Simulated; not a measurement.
How Ag(110) screens a field. The cell holds 7 atoms: 7 Ag. Its edges and angles: a = 4.090 Å, b = 2.892 Å, c = 26.676 Å, α = 90.0°, β = 90.0°, γ = 90.0°. Vacuum lies along c. The calculation used plane-wave DFT, PBE, built-in PAW (and 2 further levels or steps), with cutoff 420 eV, 12×18×1 k-mesh, Fermi-Dirac occupations, smearing width 0.1 eV, metal Ag, face 110, 7 layers in one of its runs. The work function is 4.13 eV. The image plane, upper face is 1.52 Å and the induced electrons on the upper face over ε₀E are -0.984. The equivalent conductor thickness p/(ε₀AE) is 11.5 Å and the inner field over outer field is 0.00614. It took 10 runs, 7.8 min in all on 4 threads of Intel Xeon Platinum 8488C (Sapphire Rapids), shared host (the runs of this entry). The induced charge has its centre 1.52 Å outside the outermost atoms; this is the plane from which a capacitor's gap or an image potential counts. The equivalent conductor thickness exceeds the distance between the outer atoms by 2.85 Å, about the sum of the two image-plane distances. The program's warnings: xc potential rough in thin density. The atoms are held at bulk positions with the tabulated experimental lattice constant.

[Hosts, paths, dates, database ids (printed as entryN), source tags and the programs' standing remarks are cut or masked in the printed files.]

[Maps of the electrostatic potential energy from the program leave out the sawtooth potential of an applied field or a dipole correction, so their vacuum need not be flat; planar profiles and work functions include it.]
